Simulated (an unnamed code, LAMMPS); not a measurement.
# Charge trapping in a frame of amorphous polyethylene with carbon dioxide (capped chains of 6 units) from 360 K (106 atoms), part 2 of 4

Aim: add and remove one electron in a frame of amorphous polyethylene with carbon dioxide (capped chains of 6 units) from 360 K (106 atoms), with atoms held and relaxed, and read trapping energy and localisation.

unnamed code; Kohn-Sham DFT, r2SCAN+D3(BJ), PAW (set soft_2), plane waves.

The cell: 34 C, 60 H and 12 O. The network of contacts between molecules at the start is that of the classical potential that made the cell. Sampling is at Γ alone, for a cell whose shortest periodic width is 11 Å.

So far. Step 2 (Single point at the start): The r.m.s. force at the start is 2.4 eV/Å. Step 3 (Relaxation): The relaxation was stopped at its limit after 55 steps, 27.0 eV below its start, with a largest force component of 0.27 eV/Å.

**4. Single point at the relaxed geometry**

One more single point at the end of the walk gives the fuller output and checks the residual forces.

input.yaml reads:

```yaml
crystal:
  lattice:
    - [10.67136, 0.0, 0.0]
    - [0.0, 10.67136, 0.0]
    - [0.0, 0.0, 10.67136]
  atoms:
    - { symbol: C, position: [0.8896, 0.11241, 0.46112] }
    - { symbol: C, position: [0.83565, 0.16769, 0.34108] }
    - { symbol: C, position: [0.76611, 0.29031, 0.3636] }
    - { symbol: C, position: [0.7096, 0.34781, 0.24576] }
    - { symbol: C, position: [0.6522, 0.47668, 0.26871] }
    - { symbol: C, position: [0.58034, 0.52784, 0.15643] }
    [... 94 atom lines left out ...]
    - { symbol: O, position: [0.66926, 0.26042, 0.6984] }
    - { symbol: C, position: [0.71362, 0.35748, 0.67626] }
    - { symbol: O, position: [0.75791, 0.45426, 0.6543] }
    - { symbol: O, position: [0.89787, 0.7444, 0.02339] }
    - { symbol: C, position: [0.99342, 0.70162, 0.05332] }
    - { symbol: O, position: [0.08904, 0.65849, 0.08321] }
kpoints:
  mp_grid: { grid: [1, 1, 1] }
hamiltonian:
  xc: r2scan
  dispersion: d3bj
scf:
  occupations: { method: gaussian, width: 0.05 }
output:
  forces: true
  stress: true
  populations: true
  dos:
    method: { smearing: { sigma: 0.08 } }
    de: 0.1
    projected: { site_lists: { C: [C], H: [H], O: [O] } }
  eigenvalues: true
  write_density: true
  write_potential: true
  volumetric_format: npy
  elf: true
```

Run with:

```
$ dft run input.yaml --threads 4 --pin off --max-ram 8192MiB --backend cpu --events-out ev --progress --plain --runs-dir out
```

Numbers of over 12 decimals in the logs are rounded to 6 here.

The log of the run:

```text
[...]
Crystal: 106 atoms, lattice volume = 1215.232 Å³
Basis set: ecut = 500 eV, 31031 PW (Γ), exchange–correlation on 320×320×320 points (64 copies of the dense FFT grid, shifted against one another)
Bands: 240, of which v1, the nominal top of the filled ones, is band 134 counted from 1 (133 counted from 0)
Symmetry: 1 space group operations
[...]
k-points: 1
[...]
SCF iter   1: F=—  HF=-16348.909095 eV  |F-HF|=—  |Δ(HF+E_count)|=         —  Δρ=9.09e-3  dr2=1.40e0  dr2_τ=9.13e0  ethr=1.77e-3  ⟨swp⟩=5.0  Hψ=1020  notcnv=0  defer=70
[...]
SCF iter  11: F=-16347.140572 eV  HF=-16347.140572 eV  |F-HF|=5.14e-8  |Δ(HF+E_count)|=   2.37e-7  Δρ=1.31e-6  dr2=2.38e-8  dr2_τ=2.63e-9  ethr=3.73e-11  ⟨swp⟩=20.0  Hψ=2264  notcnv=0
SCF 1 converged in 11 iterations: F = -16347.140572 eV  dr2 = 2.38e-8
[...]
WARN: The input density's exchange-correlation potential varies sharply where the density is thin. Do not read a vacuum level from v_tot or v_xc, or from such a field of the output density. On a cell that repeats whose density bears no net charge and no dipole along the vacuum's axis use v_es (v_loc + v_h of the components); [...]
SCF converged after 11 iterations
Free energy (F): -16347.140572 eV
[...]
Internal energy: -16347.140572 eV  (E = F + TS)
E sigma→0 (E₀):  -16347.140572 eV
Fermi energy:    0.238566 eV
[...]
--- Forces (eV/Å), atoms counted from 1 ---
  atom   1  C     -0.00210617    -0.00254944     0.00695683
  atom   2  C      0.00305971     0.00025658     0.00211504
  atom   3  C      0.00131739     0.00008459     0.00169983
  atom   4  C      0.00086417     0.00136189     0.00256371
  atom   5  C     -0.00879361    -0.00053927    -0.00199418
  atom   6  C      0.00387249     0.00285459     0.00183318
  atom   7  C     -0.00470436    -0.00068958    -0.00064299
  atom   8  C      0.00739018     0.00004706     0.00247729
  atom   9  C     -0.00421305     0.01123786    -0.00271744
  atom  10  C     -0.00666329    -0.00478349     0.00113852
  atom  11  C      0.00080866     0.01537548    -0.01340074
  atom  12  C      0.02021894    -0.00349291     0.00982306
  atom  13  C     -0.02028419     0.00514699    -0.00834817
  atom  14  C      0.01255306    -0.01329345     0.00861355
[...]
atom 105  C      0.00078363     0.01886974    -0.00227944
  atom 106  O     -0.17456245     0.06878969    -0.05201465
  max |Σ_I F_I| component: 1.71e-4 eV/Å
--- Stress (GPa, compression-positive) ---
       -0.466017       0.062037       0.000841
        0.062037      -0.469503      -0.011942
        0.000841      -0.011942      -0.328853
  P = ⅓ Tr σ = -0.4215 GPa (-4.215 kbar)
--- Band table (eV) ---
[...]
--- Löwdin populations: 106 sites ---
  site symbol       q [e]
     0      C      4.4554
     1      C      4.2455
     2      C      4.2558
[...]
105      O      6.2923
  spilling = 0.013249 (of n_electrons = 268.000000)
```

Run time: 25 s. Hardware: 4 threads of AMD EPYC 7R13 (Zen 3), shared host; peak memory 2.9 GiB; 95 s of CPU time.

The program notes that the exchange-correlation potential is rough where the density is thin.

The run gave:

```
free energy                                      : -16347.1406 eV
free energy per atom                             : -154.2183 eV/atom
SCF cycles                                       : 11
pressure                                         : -0.4215 GPa
r.m.s. force component                           : 0.03492 eV/Å
longest force                                    : 0.3075 eV/Å
Fermi energy                                     : 0.2386 eV
gap (highest filled to lowest empty level) : 6.112 eV
spilling of the projection                       : 0.01325
```

Neighbours are counted within 1.34 Å (H-C), 1.85 Å (C-C), 1.57 Å (C-O), the cutoffs taken from the relaxation.

Length of the force by element and coordination:

| element | coordination | atoms | mean length of the force (eV/Å) | spread | least | most |
| --- | --- | --- | --- | --- | --- | --- |
| C | all | 34 | 0.0092 | 0.0059 | 0.0022 | 0.0227 |
| C | 2 | 6 | 0.0135 | 0.0031 | 0.0086 | 0.019 |
| C | 4 | 28 | 0.0083 | 0.0059 | 0.0022 | 0.0227 |
| H | all | 60 | 0.0062 | 0.0067 | 4.0e-4 | 0.0287 |
| O | all | 12 | 0.140 | 0.110 | 0.0153 | 0.307 |

Löwdin charges by element and coordination (they lack the spilled electrons, 0.033 e an atom on average):

| element | coordination | atoms | mean charge (e) | spread | least | most |
| --- | --- | --- | --- | --- | --- | --- |
| C | all | 34 | -0.0925 | 0.418 | -0.455 | 0.814 |
| C | 2 | 6 | 0.800 | 0.0071 | 0.791 | 0.814 |
| C | 4 | 28 | -0.284 | 0.0688 | -0.455 | -0.245 |
| H | all | 60 | 0.168 | 0.0088 | 0.153 | 0.188 |
| O | all | 12 | -0.284 | 0.0075 | -0.296 | -0.274 |

States in the cell by windows of 1 eV, zero at the Fermi level; the larger projections on atomic orbitals stand beside the total:

| from (eV) | to (eV) | total | C p | H s | O p | C s |
| --- | --- | --- | --- | --- | --- | --- |
| -14 | -13 | 4.0 | 0.9 | 1.0 | 0.0 | 2.1 |
| -13 | -12 | 4.5 | 1.1 | 1.2 | 0.0 | 2.1 |
| -12 | -11 | 9.0 | 2.5 | 2.8 | 0.0 | 3.6 |
| -11 | -10 | 26.5 | 5.1 | 4.9 | 7.2 | 5.2 |
| -10 | -9 | 28.6 | 7.7 | 0.2 | 17.8 | 0.1 |
| -9 | -8 | 11.6 | 5.5 | 1.1 | 4.5 | 0.0 |
| -8 | -7 | 16.0 | 11.4 | 3.9 | 0.2 | 0.1 |
| -7 | -6 | 21.4 | 16.0 | 4.7 | 0.2 | 0.2 |
| -6 | -5 | 38.8 | 10.8 | 4.4 | 23.1 | 0.2 |
| -5 | -4 | 26.3 | 17.0 | 8.5 | 0.4 | 0.2 |
| -4 | -3 | 32.8 | 20.3 | 11.9 | 0.2 | 0.2 |
| -3 | -2 | 0.5 | 0.4 | 0.1 | 0.0 | 0.0 |
| -2 | 2 | 0.0 | 0.0 | 0.0 | 0.0 | 0.0 |
| 2 | 3 | 0.2 | 0.0 | 0.0 | 0.0 | 0.1 |
| 3 | 4 | 16.3 | 4.9 | 1.9 | 3.5 | 2.2 |
| 4 | 5 | 27.6 | 10.0 | 3.3 | 6.6 | 2.1 |

The curve was stored every 0.100 eV, coarse against its broadening of 0.08 eV, so these counts are rough.

Between -26 and -14 eV lie 36 more states.

The stored curve holds about 256 of the 268 electrons; the rest, give or take the few that broadening carries across the Fermi level, lie in deeper levels below its range.

The levels nearest the highest filled one (over half full), pooled over k-points and spins:

| level less the highest filled one (eV) | occupation |
| --- | --- |
| -0.436 | 2 |
| -0.318 | 2 |
| -0.288 | 2 |
| -0.207 | 2 |
| -0.178 | 2 |
| 0 | 2 |
| 6.11 | 0 |
| 6.64 | 0 |
| 6.77 | 0 |
| 6.90 | 0 |
| 6.91 | 0 |
| 6.93 | 0 |

Electrostatic potential energy in the ac plane at fractional y = 0.018, with atoms of C and H and O within 0.2 Å of it. With pseudopotentials it is smooth inside the atoms' cores, unlike the true potential.

Ten even steps from '0' (-35 eV) to '9' (5 eV), each cell a mean:
```
999999999999999999999999888999
999999999999999999999987558999
999999999999999998556772004899
998778999999999998225562003899
987557899999768999887887447999
985227899999417999999999889999
981004999999768999999999999999
982005999999888999999999999999
998679999999985699999999999999
999999999999972499999999999999
999999999999998899999999999999
999999999999999999999999999999
999999999999999999999999998636
999999999999999999999999999515
999998689999999999999999999989
999994058999999999999999999999
999998578899999999999999999999
999999887899999999999999999999
999999974368999999999999999999
999999840017999999999999999999
999998530027999999999999999999
999997116679999999999999868999
999999779999999999999999627999
999999999999999999999999878999
```
Columns run along a (10.7 Å; values clipped at the 3rd and 97th percentile), rows up along c (10.7 Å). Atoms in or near the plane, at fractional coordinates: C at (0.30, 0.16), H at (0.94, 0.44), H at (0.22, 0.10), H at (0.20, 0.34), C at (0.82, 0.86), H at (0.62, 0.86), H at (0.48, 0.61), H at (0.43, 0.76), O at (0.12, 0.70).

ELF in the ac plane at fractional y = 0.018, with atoms of C and H and O within 0.2 Å of it. It is the smooth field of the valence electrons, not physical close to the nuclei.

Values in units of 1e-1, 13 rows by 16 columns, each cell a mean:
```
0.8 0.2 0.3 0.2 0.1 0.1 0.0 0.1 0.4 3.1 3.1 1.4 3.5 6.4 3.0 0.4
0.2 1.4 2.5 1.1 0.1 0.4 2.9 1.8 2.4 9.5 9.2 6.6 6.4 3.5 5.7 1.5
1.7 5.8 6.4 3.1 0.2 3.8 9.8 9.2 2.1 5.5 6.9 4.4 5.6 7.3 5.4 1.0
5.3 6.8 6.6 5.2 0.4 2.5 7.9 8.5 3.6 0.3 1.0 1.2 1.3 5.5 3.2 0.3
4.5 8.1 8.0 4.1 0.2 0.9 4.3 8.6 8.3 1.7 2.8 5.5 0.7 0.2 0.1 0.2
0.4 1.8 1.9 0.3 0.1 0.2 3.3 9.2 9.2 2.2 0.4 0.6 2.1 4.8 1.9 1.3
5.3 0.1 0.1 0.2 0.1 0.1 0.5 1.0 0.8 0.1 0.3 0.1 3.3 5.5 7.4 9.1
6.3 0.4 6.2 7.7 2.8 1.0 7.4 8.4 1.2 0.6 1.7 0.2 0.2 2.3 8.3 9.8
0.9 2.0 9.3 9.8 6.8 1.4 4.0 5.7 1.0 0.2 0.4 0.4 2.6 1.1 1.4 3.1
0.0 0.6 3.4 5.7 6.6 3.4 0.6 0.2 0.1 0.0 0.0 1.6 5.7 2.3 0.1 0.0
0.0 0.1 2.0 5.6 4.9 4.5 3.6 0.4 0.0 0.0 0.0 0.2 0.6 1.3 0.8 0.0
0.0 0.6 8.2 9.9 8.0 5.7 5.1 0.6 0.2 0.1 0.0 0.9 7.3 9.6 8.1 1.0
0.6 0.2 2.8 7.3 5.2 1.5 0.8 0.2 0.3 0.1 0.1 0.5 5.9 9.2 6.8 0.7
```
Columns run along a (10.7 Å), rows up along c (10.7 Å). Atoms in or near the plane, at fractional coordinates: C at (0.30, 0.16), H at (0.94, 0.44), H at (0.22, 0.10), H at (0.20, 0.34), C at (0.82, 0.86), H at (0.62, 0.86), H at (0.48, 0.61), H at (0.43, 0.76), O at (0.12, 0.70).

The highest filled and lowest empty levels differ by 6.11 eV (at Γ alone); a semilocal functional tends to put such gaps too low. In a disordered cell it changes from sample to sample, and tail or defect levels can set it. Mean Löwdin charges: C -0.09, H +0.17, O -0.28 e (they miss 1.3 % of the electrons, so they add up to more than the cell's charge). The largest share in the top eV of filled states is C p (63 % of the projected weight), and in the lowest eV of empty states C p (43 % of the projected weight).

**5. An extra electron, atoms held**

The electron count changes by one with the atoms held: a vertical process, on a uniform background, with spin and a narrow Fermi–Dirac smearing. Its energy against the neutral cell hangs on the program's zero of potential.

input.yaml reads:

```yaml
crystal:
  lattice:
    - [10.67136, 0.0, 0.0]
    - [0.0, 10.67136, 0.0]
    - [0.0, 0.0, 10.67136]
  atoms:
    [... the 106 atom lines of step 4 ...]
total_charge: -1
kpoints:
  mp_grid: { grid: [1, 1, 1] }
hamiltonian:
  xc: r2scan
  dispersion: d3bj
scf:
  occupations: { method: fermi_dirac, width: 0.01 }
  lower_state_search: "off"
output:
  forces: true
  stress: true
  populations: true
  dos:
    method: { smearing: { sigma: 0.1 } }
    de: 0.1
    projected: { site_lists: { C: [C], H: [H], O: [O] } }
  eigenvalues: true
  write_density: true
  write_potential: true
  volumetric_format: npy
magnetization:
  spin_polarized: true
  initial_magnetization: 1
```

The log of the run:

```text
[...]
Crystal: 106 atoms, lattice volume = 1215.232 Å³
Basis set: ecut = 500 eV, 31031 PW (Γ), exchange–correlation on 320×320×320 points (64 copies of the dense FFT grid, shifted against one another)
Bands: 241, of which v1, the nominal top of the filled ones, is band 135 counted from 1 (134 counted from 0)
Symmetry: 1 space group operations
[...]
k-points: 1
[... 9 lines on functional and potentials left out ...]
Starting moments: Σ|m| = 1 μB on 106 of 106 sites
[...]
SCF iter   1: F=-16285.324910 eV  HF=-16402.939696 eV  |F-HF|=1.18e2  |Δ(HF+E_count)|=         —  Δρ=5.20e-2 (↑5.14e-2 ↓5.20e-2)  dr2=1.74e2  dr2_τ=4.67e0  dr2_m=5.07e-3  M=0.518 μB ∫|m|=0.537 μB  β_m=0.30  ethr=3.10e-3  ⟨swp⟩=5.0  Hψ=2049  notcnv=0  defer=156
[...]
spin=Collinear: Resta preconditioning applied to the charge; magnetization (m = ρ↑ − ρ↓) channel mixes plain (no charge-response kernel on spin).
SCF iter   2: F=-16324.889871 eV  HF=-16363.385320 eV  |F-HF|=3.85e1  |Δ(HF+E_count)|=    3.96e1  Δρ=3.32e-2 (↑3.28e-2 ↓3.32e-2)  dr2=6.46e1  dr2_τ=4.25e-1  dr2_m=3.07e-3  M=0.853 μB ∫|m|=0.874 μB  β_m=0.30  ethr=3.10e-3  ⟨swp⟩=3.0  Hψ=830  notcnv=0  defer=202  κ⁻¹=1.0e0(r=1)
SCF iter   3: F=-16343.432725 eV  HF=-16345.013499 eV  |F-HF|=1.58e0  |Δ(HF+E_count)|=    1.84e1  Δρ=1.32e-2 (↑1.31e-2 ↓1.32e-2)  dr2=5.73e0  dr2_τ=1.94e-1  dr2_m=3.24e-3  M=0.968 μB ∫|m|=1.083 μB  β_m=0.30  ethr=3.10e-3  ⟨swp⟩=3.0  Hψ=834  notcnv=0  defer=200  κ⁻¹=1.1e-2(r=2)
[...]
SCF iter   7: F=-16343.947788 eV  HF=-16343.941577 eV  |F-HF|=6.21e-3  |Δ(HF+E_count)|=   1.84e-2  Δρ=3.59e-4 (↑3.59e-4 ↓3.11e-4)  dr2=2.11e-3  dr2_τ=5.53e-5  dr2_m=5.49e-4  M=0.999 μB ∫|m|=1.046 μB  β_m=1.20  ethr=1.02e-5  ⟨swp⟩=6.5  Hψ=532  notcnv=0  defer=201
[...]
spin-set hold released at iteration 7 (site moments contracting): the magnetisation degrees of freedom join the quasi-Newton model from the next iteration; the mixer history was flushed
SCF iter   8: F=-16343.948722 eV  HF=-16343.947140 eV  |F-HF|=1.58e-3  |Δ(HF+E_count)|=   5.56e-3  Δρ=2.03e-4 (↑2.03e-4 ↓1.89e-4)  dr2=1.51e-3  dr2_τ=2.01e-5  dr2_m=5.07e-5  M=1.000 μB ∫|m|=1.080 μB  β_m=1.20  ethr=7.84e-7  ⟨swp⟩=3.5  Hψ=788  notcnv=0  defer=201  κ⁻¹=1.0e0(r=1)
SCF iter   9: F=-16343.948881 eV  HF=-16343.947820 eV  |F-HF|=1.06e-3  |Δ(HF+E_count)|=   6.80e-4  Δρ=1.34e-4 (↑1.34e-4 ↓1.30e-4)  dr2=8.60e-4  dr2_τ=8.81e-6  dr2_m=1.90e-6  M=1.000 μB ∫|m|=1.085 μB  β_m=1.20  ethr=5.62e-7  ⟨swp⟩=2.5  Hψ=504  notcnv=0  defer=201  κ⁻¹=1.7e-1(r=2)
[...]
SCF iter  17: F=-16343.949220 eV  HF=-16343.949220 eV  |F-HF|=3.42e-8  |Δ(HF+E_count)|=   1.56e-9  Δρ=6.69e-7 (↑6.69e-7 ↓6.20e-7)  dr2=4.31e-8  dr2_τ=2.52e-10  dr2_m=4.95e-10  M=1.000 μB ∫|m|=1.088 μB  β_m=1.20  ethr=3.72e-11  ⟨swp⟩=9.5  Hψ=2676  notcnv=0  κ⁻¹=2.3e-5(r=8)
SCF iter  18: F=-16343.949220 eV  HF=-16343.949220 eV  |F-HF|=1.70e-9  |Δ(HF+E_count)|=   5.14e-8  Δρ=3.82e-7 (↑3.82e-7 ↓3.53e-7)  dr2=1.14e-8  dr2_τ=6.97e-11  dr2_m=1.35e-10  M=1.000 μB ∫|m|=1.088 μB  ethr=1.60e-11  ⟨swp⟩=7.0  Hψ=2645  notcnv=0
SCF 1 converged in 18 iterations: F = -16343.949220 eV  dr2 = 1.14e-8
[...]
this state was not tested for a lower state beside it, because the mixer in use, unlike msr1, does not test its closes by its own steps (another_mixer; see scf.mixing.algorithm and scf.lower_state_search)
SCF converged after 18 iterations
Magnetization: 0.9998 μB (134.9999 up, 134.0001 down)
Absolute magnetization: 1.0886 μB (∫|ρ↑−ρ↓|, with the PAW one-centre terms)
[...]
Per-site moments (μB) at R_I (Å): [(0.00170257, 0.450248), (0.00115106, 0.451213), (0.00179967, 0.452048), (0.00130775, 0.452223), (0.002134, 0.452145), [...]
Free energy (F): -16343.949220 eV
[...]
Internal energy: -16343.949199 eV  (E = F + TS)
E sigma→0 (E₀):  -16343.949209 eV
Entropy (-TS):   -0.000021 eV (-0.000 meV/atom)
Fermi energy:    3.198895 eV
[...]
Σ components = -16343.949220   (vs F -16343.949220, Δ=0.00e0)
--- Forces (eV/Å), atoms counted from 1 ---
  atom   1  C     -0.01737311     0.01633667    -0.01560661
  atom   2  C      0.00327498     0.01602901    -0.01778118
  atom   3  C     -0.00373527     0.04217544     0.02283085
  atom   4  C      0.01159132    -0.03387860    -0.04526195
[...]
atom 106  O      0.21802729    -0.12666157     0.07417884
  max |Σ_I F_I| component: 2.38e-5 eV/Å
--- Stress (GPa, compression-positive) ---
       -0.345757       0.018658       0.019492
        0.018658      -0.442556      -0.026291
        0.019492      -0.026291      -0.337566
  P = ⅓ Tr σ = -0.3753 GPa (-3.753 kbar)
--- Band table (eV) ---
[...]
--- Löwdin populations: 106 sites ---
  site symbol       q [e]    m [muB]
     0      C      4.4652     0.0104
     1      C      4.2526     0.0067
     2      C      4.2626     0.0075
[...]
105      O      6.3053     0.0041
  spilling = 0.014330 (of n_electrons = 269.000000)
```

It took 95 s on 4 threads; peak memory 3.9 GiB; 6.2 min of CPU time.

The program notes that the stability of the SCF solution was not settled.

An extra electron, atoms held: the energy stands 3.19 eV above that of the reference, with a moment of 1.00 μB.

The levels nearest the highest filled one (over half full), pooled over k-points and spins:

| level less the highest filled one (eV) | occupation |
| --- | --- |
| -6.17 | 1 |
| -6.03 | 1 |
| -6.02 | 1 |
| 0 | 1 |
| 0.183 | 0 |
| 0.496 | 0 |
| 0.637 | 0 |
| 0.643 | 0 |

Spin density in the ac plane at fractional y = 0.018, with atoms of C and H and O within 0.2 Å of it.

Ten even steps from '_' (-0.24 × 1e-2 e/Å³) to '@' (1.66 × 1e-2 e/Å³), each cell a mean:
```
............................................................
............................................................
......::::::::::..................................----......
....::::------::::..............................::**++::....
........::----::::................................--::......
......::::..::::............................................
....__**@@::................................................
....____==................::................................
............................................................
............................................................
............................................................
............................................................
............................................................
............................................................
............................................................
............................................................
............................................................
............................................................
..................::::......................................
..................::........................................
................----........................................
................::::........................................
............................................................
............................................................
```
Columns run along a (10.7 Å), rows up along c (10.7 Å). Atoms in or near the plane, at fractional coordinates: C at (0.30, 0.16), H at (0.94, 0.44), H at (0.22, 0.10), H at (0.20, 0.34), C at (0.82, 0.86), H at (0.62, 0.86), H at (0.48, 0.61), H at (0.43, 0.76), O at (0.12, 0.70).

[end of part 2 of 4]

[Logs are printed without paths, hosts, clocks, repeated set-up lines and the standing remarks that a program may print on its own settings, such as how far it seeks lower states.]

[Hosts, paths, dates, database ids (printed as entryN), source tags and the programs' standing remarks are cut or masked in the printed files.]
